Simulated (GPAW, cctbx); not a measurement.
# Bonding in CsYTe2 as X-rays see it

Question: by how much does bonding change the X-ray structure factors of CsYTe2, how firmly does DFT give the change, and what does a routine refinement make of it?

The start was made by putting kin elements into a known structure type; the compound need not exist, or be stable, in this form. All numbers below are calculated.

**1. Relax the structure**

The density hangs on the geometry, so cell and atoms are relaxed first, with the symmetry held. The cutoff is set higher than for the density because stress converges slowly with plane waves.

Settings: GPAW 26.7.0, PBE, 570 eV, 4×4×4 k-points, Fermi–Dirac width 0.1 eV, BFGS to 0.03 eV/Å.

```text
cell
1.0
     6.361000000    0.000000000    0.000000000
     0.000000000    6.361000000    0.000000000
    -3.180500000   -3.180500000    6.486500000
Cs Te Y
2 4 2
Direct
0.762500000 0.262500000 0.525000000
0.512500000 0.512500000 0.025000000
0.019500000 0.519500000 0.039000000
0.769500000 0.769500000 0.539000000
0.497900000 0.997900000 0.995800000
0.247900000 0.247900000 0.495800000
0.262500000 0.762500000 0.525000000
0.012500000 0.012500000 0.025000000
```

```console
$ OMP_NUM_THREADS=1 mpirun -n 4 gpaw python run.py > gpaw.log
```

```text
BFGS:    0      -30.910364        2.034469
BFGS:    1      -31.108815        1.921396
BFGS:    2      -31.947056        1.364039
BFGS:    3      -32.490469        0.861779
...
BFGS:   16      -32.915734        0.065830
BFGS:   17      -32.916916        0.033033
BFGS:   18      -32.917277        0.015366
cell  6.8772 6.8772 8.4706  113.95 113.95 90.00
volume 328.029 A^3, largest force 0.014 eV/A, largest stress 0.03 GPa
```

The cell moved far, while the k-mesh and basis were chosen for the start, so the final shape may be somewhat biased.

After 18 steps the volume has changed by +25.0 % and the energy by -2.007 eV; the largest stress left is 0.03 GPa. It took 17 min on 4 cores of Arm Neoverse V1 (shared host), peak memory 2.2 GiB.

Relaxed structure: I4_1md (no. 109), a = 6.8772 Å, b = 6.8772 Å, c = 13.8713 Å, α = 90.00°, β = 90.00°, γ = 90.00°.

| atom | mult. | x | y | z |
| --- | --- | --- | --- | --- |
| Cs1 | 4 | 1/2 | 0 | 0.2606 |
| Te1 | 4 | 0 | 1/2 | 0.0452 |
| Te2 | 4 | 0 | 1/2 | 0.4762 |
| Y1 | 4 | 0 | 1/2 | 0.2606 |

**2. The all-electron density**

X-rays see the whole electron density, so the PAW density is rebuilt with its core regions. Subtracting spherical free atoms from the same code cancels the cores and leaves the deformation density Δρ, the part due to bonding.

Settings: PBE, 450 eV, 4×4×4 k-points, Fermi–Dirac width 0.1 eV; primitive cell of 8 atoms.

```console
$ OMP_NUM_THREADS=1 mpirun -n 4 gpaw python run.py > gpaw.log
```

```text
|iter:   1|       0s |  -34.235963 | -0.49 |       |
|iter:   2|       4s |  -33.919997 | -2.20 | -1.09 |
|iter:   3|       8s |  -32.864346 | -1.11 | -1.13 |
...
|iter:   8|      29s |  -32.878685c| -6.02 | -3.49 |
|iter:   9|      33s |  -32.878689c| -7.11 | -3.91 |
|iter:  10|      36s |  -32.878689c| -7.64c| -4.55c|
```

```text
gpts.py:43: UserWarning: Initial realspace grid (35,35,42) inconsistent with symmetries.
gpts.py:43: UserWarning: Initial realspace grid (35,35,42) inconsistent with symmetries.
gpts.py:43: UserWarning: Initial realspace grid (35,35,42) inconsistent with symmetries.
gpts.py:43: UserWarning: Initial realspace grid (35,35,42) inconsistent with symmetries.
gpts.py:70: UserWarning: Using symmetrized grid: (42,42,42).
gpts.py:70: UserWarning: Using symmetrized grid: (42,42,42).
gpts.py:70: UserWarning: Using symmetrized grid: (42,42,42).
gpts.py:70: UserWarning: Using symmetrized grid: (42,42,42).
grid (84, 84, 84)  electrons 396.000  moved by bonding 1.885 e
deformation density beyond 0.5 A of the nuclei: max 0.089, min -0.054 e/A^3
atom        x       y       z   Voronoi charge  moment
Cs1    0.7606  0.2606  0.5211      0.178       0.00
Cs2    0.5106  0.5106  0.0211      0.178       0.00
Te3    0.0452  0.5452  0.0904     -0.318       0.00
Te4    0.7952  0.7952  0.5904     -0.318       0.00
Te5    0.4762  0.9762  0.9523     -0.326       0.00
Te6    0.2262  0.2262  0.4523     -0.326       0.00
Y 7    0.2606  0.7606  0.5212      0.466       0.00
Y 8    0.0106  0.0106  0.0212      0.466       0.00
mean inner potential of superposed free atoms 14.485 V
total magnetic moment 0.000 muB
```

Deformation density in a plane through the shortest contact of the Te atom at the origin, in 0.01 e/Å³ (clipped at ±99); x from -1.6 to 4.6 Å, y from 2.4 down to -2.4 Å:

```text
 -1  -3  -2  -1  -3  -3   0   1   1   0   1   3   3   1   0   0
 -1  -2  -1   0   0  -1   0   0   1   1   3   3   2   0   0   0
  0   0   2   3   2   1   0   0   0   0   1   1   0  -1  -1   0
  0   1   3   4   2   1   1   0  -1  -2  -2  -1  -2  -3  -1   1
  0   2   2   1  -2  -2   1   3   0  -3  -2   4  -1  -3   0   4
  1   1   1  -2   .  -4   3   7   4   1  -2   .  -4   1   4   7
  1   1   1   .   .   1   4   9   7   6  -2   .   .   7   6   9
  1   1   1  -2   .  -4   3   7   4   1  -2   .  -4   1   4   7
  0   2   2   1  -2  -2   1   3   0  -3  -2   4  -1  -3   0   4
  0   1   3   4   2   1   1   0  -1  -2  -2  -1  -2  -3  -1   1
  0   0   2   3   2   1   0   0   0   0   1   1   0  -1  -1   0
 -1  -2  -1   0   0  -1   0   0   1   1   3   3   2   0   0   0
 -1  -3  -2  -1  -3  -3   0   1   1   0   1   3   3   1   0   0
```

Atoms in or within 0.15 Å of the plane: Te (0.0, 0.0), Y (3.0, 0.0) Å. Dots mark points within about 0.45 Å of a nucleus; large values next to them are atomic features.

Te gains most (-0.32 e) and Y loses most (+0.47 e), in averages over each element's sites; Te is the most electronegative element, but the order of the others doesn't follow electronegativity. Such charges fall far short of formal ones, since overlapping free atoms already put density on their neighbours. Along the shortest contact from the Te atom at the map's origin, Te–Y at 2.99 Å, Δρ is +0.08 e/Å³ at the midpoint and highest, +0.09, 1.33 Å from Te (points within 0.5 Å of a nucleus left out): a bond charge, the mark of covalency. Point values carry grid noise of about 0.01 e/Å³. The run needed 10 iterations, 50 s.

**3. From the density to structure factors**

The Fourier components of Δρ, added to those of the free atoms, give the static X-ray structure factors; the Mott–Bethe relation turns them into the Fourier components V of the potential that fast electrons feel.

```text
static structure factors of the conventional cell: F in electrons, V (Mott-Bethe) in volts
   h  k  l      d  |F| table  |F| free   |F| DFT   change   |V| free  |V| DFT  change %
   1  0  1  6.1615    16.443    16.409    16.285   -0.124     0.437    0.470      7.5
   1  1  2  3.9817     5.489     5.390     6.850    1.460     0.433    0.595     37.5
   1  0  3  3.8371   200.089   200.118   201.377    1.259     2.401    2.271     -5.4
   0  0  4  3.4678   557.409   557.737   557.655   -0.082     7.330    7.336      0.1
   2  0  0  3.4386   684.097   684.502   685.744    1.242     8.880    8.778     -1.2
   2  0  2  3.0808     0.000     0.000     0.259    0.259     0.000    0.017        -
   2  1  1  3.0027    13.561    13.589    13.774    0.186     0.281    0.270     -4.2
   1  0  5  2.5728   172.087   172.132   171.439   -0.693     1.974    2.006      1.6
   2  1  3  2.5608   181.431   181.632   181.696    0.064     1.916    1.913     -0.2
   2  0  4  2.4417   509.820   509.982   509.236   -0.746     5.623    5.654      0.6
   2  2  0  2.4315   625.876   626.118   625.860   -0.258     6.852    6.862      0.2
   3  0  1  2.2617    13.005    12.886    13.196    0.310     0.185    0.174     -6.0
   3  1  0  2.1748     0.000     0.000     0.000    0.000     0.000    0.000        -
   1  1  6  2.0879   197.559   197.582   197.438   -0.143     2.064    2.068      0.2
```

The largest X-ray change among the ordinary reflections is +1.46 e on 112, 27.1 % of |F|. For electrons V goes as (Z − F)/g², and among components above 0.1 V the largest relative change is this: |V| of 112 moves by +37.5 % (0.43 to 0.59 V) against +27.1 % in |F|. 202 vanishes for spherical atoms and reaches 0.26 e through aspherical density alone. The tabulated Hartree–Fock atoms differ from the free DFT atoms by up to 0.40 e, so the choice of reference atom matters too.

**4. Which functional?**

The same geometry is run with other functionals, to see whether the bonding signal is larger than the spread between approximations. Free atoms are LDA for LDA and PBE otherwise; meta-GGAs and hybrids keep PBE cores. Any other changed setting is in the row's label.

```
   run  ΔF 112 (e)  ΔF 103 (e)  ΔF 200 (e)  q(Te) (e)  moved (e)     time
   PBE      +1.460      +1.259      +1.242     -0.322      1.885     50 s
   LDA      +1.406      +1.203      +1.101     -0.306      1.776     48 s
r2SCAN      +1.736      +1.380      +1.219     -0.373      2.111  2.8 min
```

At the base's settings ΔF(112) spans +1.406 to +1.736 e, a spread of 23 % of the PBE value; over the three listed reflections the spread is at most 23 %, so sign and size hold across the functionals. Times are from shared hosts.

**5. What a spherical-atom refinement makes of it**

Routine crystallography fits spherical atoms. To see the bias, intensities are simulated from tabulated atoms plus the DFT change ΔF, so that bonding alone can misfit (20800 reflections of the full sphere, merged to the counts below, to 0.4 Å, 1.5 % proportional noise plus counting noise, assumed isotropic U as listed, Δρ smeared by the mean U) and refined with cctbx over different ranges.

```
                    range  data      R1  GooF  U Cs1 (true 0.0046)  U Te1 (true 0.0047)  U Te2 (true 0.0047)  U Y1 (true 0.0053)  largest shift (Å)  Δρ max, min (e/Å³)
                 all data  2920  0.0070  0.93               0.0046               0.0048               0.0046              0.0053             0.0019         0.68, -0.41
 low resolution, d > 0.84   344  0.0052  1.00               0.0046               0.0046               0.0046              0.0053             0.0011         0.21, -0.17
     high order, d < 0.75  2443  0.0079  0.92               0.0046               0.0048               0.0046              0.0053             0.0029         0.47, -0.37
occupancies free, d > 0.7   574  0.0054  0.98               0.0046               0.0049               0.0045              0.0053             0.0012         0.23, -0.19
```

With all data GooF is 0.93, so at this noise the bonding hardly shows; the top residual peak lies 0.64 Å from Te and 3.31 Å from Cs. No U is off by more than 3 s.u. at low resolution. With Cs1 held at 1 and the scale free, the other occupancies refine to Te1 1.000(0.025), Te2 1.000(0.025) and Y1 1.000(0.001), within three s.u. of full. Reflections that vanish for spherical atoms get no phase and drop out of the difference map, which therefore understates the bond peaks.

**6. Answer**

Bonding moves 1.89 e in the primitive cell of CsYTe2 and changes the ordinary structure factors of the conventional cell in the table above by at most 1.46 e (112, 27.1 %), and among reflections above 2 % of the strongest by up to 0.8 % (101); it gives 202, zero for spherical atoms, 0.26 e. The shortest bond, Te–Y, has Δρ = +0.08 e/Å³ at its midpoint, a covalent bond charge. At the base's settings ΔF(112) spans +1.406 to +1.736 e, a spread of 23 % of the PBE value; over the three listed reflections the spread is at most 23 %, so sign and size hold across the functionals. With all data GooF is 0.93, so at this noise the bonding hardly shows. Limits: static density, frozen cores, no spin–orbit coupling.

[Outputs are excerpts: Python notices, other lines and further rows are left out; steps that failed or that the build refused (PBEsol, TPSS) are not shown.]

[Logs are printed without paths, hosts, clocks, repeated set-up lines and the standing remarks that a program may print on its own settings, such as how far it seeks lower states.]
